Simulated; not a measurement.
## Dielectric function and optical constants of GePt

Aim: the dielectric function of GePt, and the optical constants that follow from it.

Program: an electronic-structure code. Level of theory: DFT, PBE, plane-wave PAW, default files, scalar-relativistic, independent-particle optical response without local fields. Results are calculated unless marked as measured.

### 1. The structure

The structure is orthorhombic, space group Pnma (No. 62). Conventional cell: a = 5.719 Å, b = 3.697 Å, c = 6.084 Å, α = 90.00°, β = 90.00°, γ = 90.00°. Nearest to Pt lie 6 Ge at 2.48 to 2.65 Å. Nearest to Ge lie 6 Pt at 2.48 to 2.65 Å. Farther neighbours are not listed.

As a file:

```cif
data_structure
_symmetry_space_group_name_H-M 'P 1'
_symmetry_Int_Tables_number 1
_cell_length_a 5.7190
_cell_length_b 3.6970
_cell_length_c 6.0840
_cell_angle_alpha 90.000
_cell_angle_beta 90.000
_cell_angle_gamma 90.000
_cell_volume 128.63
loop_
_atom_site_label
_atom_site_type_symbol
_atom_site_fract_x
_atom_site_fract_y
_atom_site_fract_z
_atom_site_occupancy
Pt1 Pt 0.00050 0.75000 0.80920 1
Pt2 Pt 0.49950 0.25000 0.30920 1
Pt3 Pt 0.50050 0.75000 0.69080 1
Pt4 Pt 0.99950 0.25000 0.19080 1
Ge5 Ge 0.81500 0.75000 0.41000 1
Ge6 Ge 0.68500 0.25000 0.91000 1
Ge7 Ge 0.31500 0.75000 0.09000 1
Ge8 Ge 0.18500 0.25000 0.59000 1
```

### 2. Ground state and bands

The self-consistent density comes first; it also tells whether there is a gap, which decides the occupations and the need for a Drude term.

This step: DFT, PBE, plane-wave PAW, default files, scalar-relativistic, ground state.

File input.yaml:

```yaml
crystal:
  lattice:
    - [5.719, 0.0, 0.0]
    - [0.0, 3.697, 0.0]
    - [0.0, 0.0, 6.084]
  atoms:
    - { symbol: Pt, position: [0.0005, 0.75, 0.8092] }
    - { symbol: Pt, position: [0.4995, 0.25, 0.3092] }
    - { symbol: Pt, position: [0.5005, 0.75, 0.6908] }
    - { symbol: Pt, position: [0.9995, 0.25, 0.1908] }
    - { symbol: Ge, position: [0.815, 0.75, 0.41] }
    - { symbol: Ge, position: [0.685, 0.25, 0.91] }
    - { symbol: Ge, position: [0.315, 0.75, 0.09] }
    - { symbol: Ge, position: [0.185, 0.25, 0.59] }
kpoints:
  mp_grid: { grid: [4, 6, 4] }
  band_path:
    path:
      - [[0.0, 0.0, 0.0], [0.0, -0.5, 0.0], [-0.5, -0.5, 0.0], [-0.5, 0.0, 0.0], [0.0, 0.0, 0.0], [0.0, 0.0, -0.5], [0.0, -0.5, -0.5], [-0.5, -0.5, -0.5], [-0.5, 0.0, -0.5], [0.0, 0.0, -0.5]]
      - [[-0.5, 0.0, 0.0], [-0.5, 0.0, -0.5]]
      - [[0.0, -0.5, -0.5], [0.0, -0.5, 0.0]]
      - [[-0.5, -0.5, 0.0], [-0.5, -0.5, -0.5]]
    npoints: 5
scf:
  occupations: { method: fermi_dirac, width: 0.05 }
  n_extra_bands: 12
hamiltonian:
  xc: pbe
  pseudopotentials: { kind: paw }
output:
  forces: true
  stress: true
  populations: true
  write_bands: true
  write_density: true
  write_potential: true
  elf: true
  volumetric_format: npy
```

On the command line:

```sh
$ dft run input.yaml --threads 4 --pin off --max-ram 8192MiB --backend cpu --events-out ev --progress --plain --runs-dir out
```

Numbers of over 12 decimals in the logs are rounded to 6 here.

The log of the run:

```text
scf.n_extra_bands = 12 over 64 filled bands (N_el = 128.0): the run solves 76 bands
Engine: dft, x86_64-unknown-linux-gnu
Pseudopotentials: kind: paw
Pseudopotential: Pt, paw, valence charge 18, recommended cutoff 420 eV (normal), Pt.paw
Pseudopotential: Ge, paw, valence charge 14, recommended cutoff 420 eV (normal), Ge.paw
Functional definition: PBE
  parameter kappa = 0.804
  parameter beta = 0.066725
  exchange = pbe_x(kappa = kappa, mu = beta*pi^2/3)
  correlation = pbe_c(beta = beta)
Crystal: 8 atoms, lattice volume = 128.635 Å³
Basis set: ecut = 420 eV, 2527 PW (Γ), exchange–correlation on 80×50×90 points (8 copies of the dense FFT grid, shifted against one another)
Bands: 76, of which v1, the nominal top of the filled ones, is band 64 counted from 1 (63 counted from 0)
Symmetry: 8 space group operations
Space group: Pnma (ITA 62), of the structure as read, at distance tolerance 5.0e-5 Å
k-points: 36 of 96
Non-local potential: Pt, projectors of the file, l = 0: 3, l = 1: 2, l = 2: 2, l = 3: 1
Non-local potential: Ge, projectors of the file, l = 0: 2, l = 1: 2, l = 2: 3, l = 3: 1
PAW form: soft (Blöchl's): semilocal exchange-correlation on the pseudo side does not see the compensation charge
PAW one-centre angular grid: Pt, 590 points (default); XC on 64 Gauss nodes
PAW one-centre angular grid: Ge, 590 points (default); XC on 64 Gauss nodes
Initial density: superposition of atomic densities (neutral atoms: chi_scale 0, normalization atom), corrected by the library's trained network
Initial wavefunctions: pseudopotential atomic-orbital guess
Functional: x = pbe(κ = 0.804, μ = 0.219515), c = pbe(β = 0.066725)
SCF iter   1: F=—  HF=-67275.593226 eV  |F-HF|=—  |Δ(HF+E_count)|=         —  Δρ=3.07e-3  dr2=3.98e-3  ethr=1.77e-3  ⟨swp⟩=5.8  Hψ=8925  notcnv=0  defer=33
preconditioner: auto → Kerker (q_TF=auto, 2.726 Å⁻¹)  [metal: Δε(μ)=0.040 eV  Ē_g=17.117 eV  σ=0.050 eV  W_gap=0.20  n_scr=42 (ndim 8)  ℏωp=32.1 eV  f_vac=0.001  D(μ)=2.53/eV (n_scr^D=10)]
SCF iter   2: F=—  HF=-67275.597750 eV  |F-HF|=—  |Δ(HF+E_count)|=   4.52e-3  Δρ=1.74e-3  dr2=1.25e-3  ethr=3.11e-6  ⟨swp⟩=3.3  Hψ=6161  notcnv=0  defer=55
SCF iter   3: F=—  HF=-67275.598664 eV  |F-HF|=—  |Δ(HF+E_count)|=   9.14e-4  Δρ=3.36e-4  dr2=1.02e-4  ethr=9.74e-7  ⟨swp⟩=3.0  Hψ=4864  notcnv=0  defer=55
SCF iter   4: F=—  HF=-67275.598650 eV  |F-HF|=—  |Δ(HF+E_count)|=   1.43e-5  Δρ=1.20e-4  dr2=1.07e-5  ethr=8.00e-8  ⟨swp⟩=2.0  Hψ=4311  notcnv=0  defer=55
SCF iter   5: F=—  HF=-67275.598592 eV  |F-HF|=—  |Δ(HF+E_count)|=   5.75e-5  Δρ=3.76e-5  dr2=1.63e-6  ethr=8.37e-9  ⟨swp⟩=2.0  Hψ=4052  notcnv=0  defer=55
SCF iter   6: F=—  HF=-67275.598592 eV  |F-HF|=—  |Δ(HF+E_count)|=   1.35e-7  Δρ=1.17e-5  dr2=1.98e-7  ethr=1.27e-9  ⟨swp⟩=2.0  Hψ=4289  notcnv=0  defer=55
SCF iter   7: F=-67275.598592 eV  HF=-67275.598592 eV  |F-HF|=5.01e-9  |Δ(HF+E_count)|=   2.46e-8  Δρ=3.51e-6  dr2=2.43e-8  ethr=7.81e-11  ⟨swp⟩=11.0  Hψ=16434  notcnv=0
SCF 1 converged in 7 iterations: F = -67275.598592 eV  dr2 = 2.43e-8
  greatest PAW one-centre occupation: 1.000 electrons in one spin orbital (limit 2), on the Pt atom at site 3 (counted from 0), in its partial waves of l = 0
NSCF: frozen V_eff on 64 k-points
SCF converged after 7 iterations
Free energy (F): -67275.598592 eV
Harris-Foulkes:  -67275.598592 eV  (|F-HF|=5.01e-9)
Internal energy: -67275.579142 eV  (E = F + TS)
E sigma→0 (E₀):  -67275.588867 eV
Entropy (-TS):   -0.019451 eV (-2.431 meV/atom)
Fermi energy:    18.090060 eV
--- Per-component energies (eV) ---
  E_band       = -1049.732085
  E_kinetic    = 3009.293627
  E_local      = -14977.352726  (includes V_loc(G=0)·N_el)
  E_nonlocal   = 2473.385751
  E_hartree    = 6166.825341
  E_xc         = -1355.797986
  E_vxc        = -1478.709634  (∫ρ·V_xc dr)
  E_paw        = -45898.455864  (= ΣΔE_a)
  E_vpaw       = -2410.008119  (= ΣTr[D̂ρ^β])
  E_aug_tail   = 0.002056  (compensation charges beyond the density's cutoff)
  E_ewald      = -16693.479340
  E_smearing   = -0.019451  (= −TS)
  E_closure    = 0.000000  (closes the sum)
  Σ components = -67275.598592   (vs F -67275.598592, Δ=0.00e0)
--- Forces (eV/Å), atoms counted from 1 ---
  atom   1  Pt    -0.08917912     0.00000000     0.02143511
  atom   2  Pt     0.08917912     0.00000000     0.02143511
  atom   3  Pt    -0.08917912     0.00000000    -0.02143511
  atom   4  Pt     0.08917912     0.00000000    -0.02143511
  atom   5  Ge     0.10122474     0.00000000     0.09065790
  atom   6  Ge    -0.10122474     0.00000000     0.09065790
  atom   7  Ge     0.10122474     0.00000000    -0.09065790
  atom   8  Ge    -0.10122474    -0.00000000    -0.09065790
  max |Σ_I F_I| component: 4.16e-17 eV/Å
--- Stress (GPa, compression-positive) ---
        8.674030       0.000000       0.000000
        0.000000       8.249053       0.000000
        0.000000       0.000000       7.913686
  P = ⅓ Tr σ = 8.2789 GPa (82.789 kbar)
--- Band table (eV; the first three rows and the last of 36) ---
  k-point 0: bands = [... 60 lower, 15.5894, 16.5541, 16.6556, 17.0856, 18.7234, 19.0419, 21.0938, 21.3094, ... 8 higher]
  k-point 1: bands = [... 60 lower, 16.1685, 16.3193, 17.2423, 17.5672, 19.1555, 19.2807, 20.5032, 20.5303, ... 8 higher]
  k-point 2: bands = [... 60 lower, 16.1992, 16.1992, 18.0816, 18.0816, 19.1271, 19.1271, 19.9818, 19.9818, ... 8 higher]
  k-point 35: bands = [... 60 lower, 15.5735, 15.5735, 15.5735, 15.5735, 20.5870, 20.5870, 20.5870, 20.5870, ... 8 higher]
--- Löwdin populations: 8 sites ---
  site symbol       q [e]
     0     Pt     17.6248
     1     Pt     17.6248
     2     Pt     17.6248
     3     Pt     17.6248
     4     Ge     14.2358
     5     Ge     14.2358
     6     Ge     14.2358
     7     Ge     14.2358
  spilling = 0.004356 (of n_electrons = 128.000000)
```

It took 12 s on 4 threads of AMD EPYC 9R14 (Zen 4), shared host; peak memory 0.93 GiB; 25 s of CPU time.

Reading the cycles: dr2 is the Hartree energy of the density residual (eV), the measure of convergence; HF is the Harris–Foulkes estimate of the energy, which meets the free energy F at convergence.

Read-outs, printed or worked out from the files:

| Item | Value |
| --- | --- |
| free energy | -67275.5986 eV |
| Fermi energy | 18.09 eV |
| electrons | 128 |
| symmetry operations | 8 |
| pressure | 8.279 GPa |
| volume | 128.6 Å³ |
| gap on the path | 0 eV |

There are states at the Fermi level within the smearing, so the occupations stay smeared and the carriers get a Drude term. The cell is left with a pressure of 8.3 GPa and forces up to 0.14 eV/Å, as it stands unrelaxed at this level.

Electronic bands along the path, in eV, zero at the Fermi level; # counts the bands kept:

| point | #25 | #26 | #27 | #28 | #29 | #30 | #31 | #32 |
| --- | --- | --- | --- | --- | --- | --- | --- | --- |
| Γ | -2.50 | -1.54 | -1.43 | -1.00 | 0.63 | 0.95 | 3.00 | 3.22 |
| 0.40 of the way | -2.36 | -1.23 | -1.20 | -0.72 | 0.63 | 1.14 | 1.35 | 1.90 |
| X | -2.60 | -2.60 | -1.68 | -1.68 | -0.15 | -0.15 | 2.08 | 2.08 |
| 0.40 of the way | -2.39 | -2.39 | -1.76 | -1.76 | 0.08 | 0.08 | 1.50 | 1.50 |
| S | -1.95 | -1.95 | -1.95 | -1.95 | 0.63 | 0.63 | 0.63 | 0.63 |
| 0.40 of the way | -1.78 | -1.78 | -1.29 | -1.29 | 0.60 | 0.60 | 1.50 | 1.50 |
| Y | -2.51 | -2.51 | 0.04 | 0.04 | 1.28 | 1.28 | 2.28 | 2.28 |
| 0.60 of the way | -2.63 | -1.75 | -0.94 | -0.83 | 1.14 | 1.37 | 2.56 | 2.88 |
| Γ | -2.50 | -1.54 | -1.43 | -1.00 | 0.63 | 0.95 | 3.00 | 3.22 |
| 0.40 of the way | -1.89 | -1.75 | -0.92 | -0.81 | 0.97 | 1.10 | 2.61 | 2.67 |
| Z | -1.89 | -1.89 | -0.01 | -0.01 | 1.04 | 1.04 | 1.89 | 1.89 |
| 0.60 of the way | -1.91 | -1.91 | -1.38 | -1.38 | 0.72 | 0.72 | 1.51 | 1.51 |
| U | -2.54 | -2.54 | -2.18 | -2.18 | 0.49 | 0.49 | 1.09 | 1.09 |
| 0.40 of the way | -2.56 | -2.56 | -2.45 | -2.45 | 1.30 | 1.30 | 1.41 | 1.41 |
| R | -2.52 | -2.52 | -2.52 | -2.52 | 2.50 | 2.50 | 2.50 | 2.50 |
| 0.40 of the way | -1.51 | -1.51 | -1.21 | -1.21 | 0.77 | 0.77 | 1.88 | 1.88 |
| T | -1.41 | -1.41 | 0.70 | 0.70 | 1.84 | 1.84 | 2.61 | 2.61 |
| 0.40 of the way | -1.48 | -1.48 | 0.04 | 0.04 | 1.77 | 1.77 | 1.98 | 1.98 |
| Z | -1.89 | -1.89 | -0.01 | -0.01 | 1.04 | 1.04 | 1.89 | 1.89 |
| jump to Y | -2.51 | -2.51 | 0.04 | 0.04 | 1.28 | 1.28 | 2.28 | 2.28 |
| 0.40 of the way | -2.32 | -2.32 | 0.29 | 0.29 | 1.62 | 1.62 | 1.99 | 1.99 |
| T | -1.41 | -1.41 | 0.70 | 0.70 | 1.84 | 1.84 | 2.61 | 2.61 |
| jump to U | -2.54 | -2.54 | -2.18 | -2.18 | 0.49 | 0.49 | 1.09 | 1.09 |
| 0.40 of the way | -2.50 | -2.50 | -2.07 | -2.07 | 0.15 | 0.15 | 1.01 | 1.01 |
| X | -2.60 | -2.60 | -1.68 | -1.68 | -0.15 | -0.15 | 2.08 | 2.08 |
| jump to S | -1.95 | -1.95 | -1.95 | -1.95 | 0.63 | 0.63 | 0.63 | 0.63 |

Valence density in the ac plane at fractional y = 0.250, with atoms of Pt and Ge within 0.2 Å of it. It is the smooth field of the valence electrons, not physical close to the nuclei.

Ten steps, logarithmic in the rise over the least value, from '_' (0 e/Å³) to '@' (36 e/Å³), each cell a mean:
```
________________..--##%%++::..__
________________..==%%@@**::..__
________________..::++**==..____
__________________..::::..______
__..::::..______________________
..::++**==..____________________
..==%%@@**::..__________________
..--##%%++::....________________
..::--==::....::::....__________
............--==++==::__________
::........::==******--..____..::
++--::....::++####**==......--==
##**--....::==****++--....::==**
##**==......--====--::....::++##
****--..____..::::........::==**
++==::..________............--==
::..____________....----::......
```
Atoms in or near the plane, at fractional coordinates: Pt at (0.50, 0.31), Pt at (0.00, 0.19), Ge at (0.68, 0.91), Ge at (0.18, 0.59).

ELF in the ac plane at fractional y = 0.250, with atoms of Pt and Ge within 0.2 Å of it. It is the smooth field of the valence electrons, not physical close to the nuclei.

Ten even steps from '_' (0.02) to '@' (0.68), each cell a mean:
```
::::::..____..--==--____::++++--
::....______..--++--____..==++--
::::::::..__..--++==::..--====::
--======--::::--==++++======--::
++++++======--::--======--::::::
++==::..--====::::::::....__..--
++--____..==++--::....______..--
==--____::++++----::::..____..--
++++==--++**++======--::......--
++****++**++++**####++--::::--==
++++++++++==##@@@@@@**------====
##**------==%%@@@@@@**------++##
@@%%++----==##@@@@%%++----==##@@
@@@@**------++####**------==%%@@
@@@@**------====++++++++++++##@@
####++--::::--==++**++++**++++**
====--::......--++++----++**++--
```
Atoms in or near the plane, at fractional coordinates: Pt at (0.50, 0.31), Pt at (0.00, 0.19), Ge at (0.68, 0.91), Ge at (0.18, 0.59).

[end of part 1 of 2]

[Logs are printed without paths, hosts, clocks, repeated set-up lines and the standing remarks that a program may print on its own settings, such as how far it seeks lower states.]

[Hosts, paths, dates, database ids (printed as entryN), source tags and the programs' standing remarks are cut or masked in the printed files.]
